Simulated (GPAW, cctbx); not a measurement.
# What do these deviations say about the bonding?

AsN2, I4/mcm (no. 140), a = 5.1888 Å, b = 5.1888 Å, c = 5.6195 Å, α = 90.00°, β = 90.00°, γ = 90.00°.

```csv
atom,mult.,x,y,z
As1,4,0,0,3/4
N1,8,0.0806,0.4194,0
```

The cell comes from substitution in a known structure type and wasn't matched to any measured phase.

Absolute values of the static structure factors of the conventional cell from DFT (PBE, GPAW) against free spherical atoms, in electrons:

| hkl | d (Å) | free atoms | crystal |
| --- | --- | --- | --- |
| 110 | 3.669 | 81.52 | 80.89 |
| 002 | 2.810 | 69.39 | 67.76 |
| 200 | 2.594 | 125.83 | 126.11 |
| 112 | 2.231 | 126.79 | 127.27 |
| 211 | 2.145 | 13.33 | 14.12 |
| 202 | 1.906 | 80.27 | 79.84 |
| 220 | 1.835 | 102.27 | 102.44 |
| 310 | 1.641 | 88.99 | 89.14 |
| 222 | 1.536 | 80.86 | 80.56 |
| 213 | 1.458 | 9.26 | 9.49 |

**Question.** Which way does charge move, and which reflections show it best?

Project each element's phase sum on the total phase. |F| rises if density moves to atoms that scatter in phase and falls if it moves to atoms that scatter against it; the rule is for low angles, since changes of shape take over beyond. Where all elements are in phase the terms compete, and the compactness of the donor's and the acceptor's density matters too.

| hkl | As in phase | N in phase | change (e) | (%) |
| --- | --- | --- | --- | --- |
| 110 | +4.0 | -6.1 | -0.64 | -0.8 |
| 002 | +4.0 | -8.0 | -1.63 | -2.3 |
| 200 | +4.0 | +4.2 | +0.28 | +0.2 |
| 112 | +4.0 | +6.1 | +0.48 | +0.4 |
| 211 | 0.0 | +3.3 | +0.79 | +6.0 |
| 202 | +4.0 | -4.2 | -0.42 | -0.5 |
| 220 | +4.0 | +2.2 | +0.17 | +0.2 |
| 310 | +4.0 | -0.4 | +0.15 | +0.2 |

Low-angle reflections that set elements apart and change by more than 0.05 e: 110, 002, 211, 202 and 220. The signs fit a gain of density on N and a loss on As, apart from 220. The best witness is 211, +6.0 %, where N enters with +3.3. The real-space density agrees: Voronoi charges As +0.18, N -0.09 e. The shortest bond, N–N, has Δρ = +0.90 e/Å³ at its midpoint, a covalent bond charge.

Wall times of the underlying runs (AsN2), on shared hosts:

| program | run | level | atoms | k-mesh | cutoff | hardware | wall time |
| --- | --- | --- | --- | --- | --- | --- | --- |
| GPAW | relaxation | PBE | 6 | 4×4×4 | 900 eV | 4 MPI ranks of Intel Xeon Platinum 8488C (Sapphire Rapids) | 93 s |
| GPAW | SCF and density | PBE | 6 | 5×5×5 | 550 eV | 4 MPI ranks of Intel Xeon Platinum 8488C (Sapphire Rapids) | 7.5 s |
| cctbx | structure factors | – | – | – | – | 1 thread of Intel Xeon Platinum 8488C (Sapphire Rapids) | 0.23 s |

Each time is that of one step. Some steps read the files of earlier runs, which need not all be listed here.

[Outputs are excerpts: Python notices, other lines and further rows are left out; steps that failed or that the build refused (PBEsol, TPSS) are not shown.]

[Logs are printed without paths, hosts, clocks, repeated set-up lines and the standing remarks that a program may print on its own settings, such as how far it seeks lower states.]
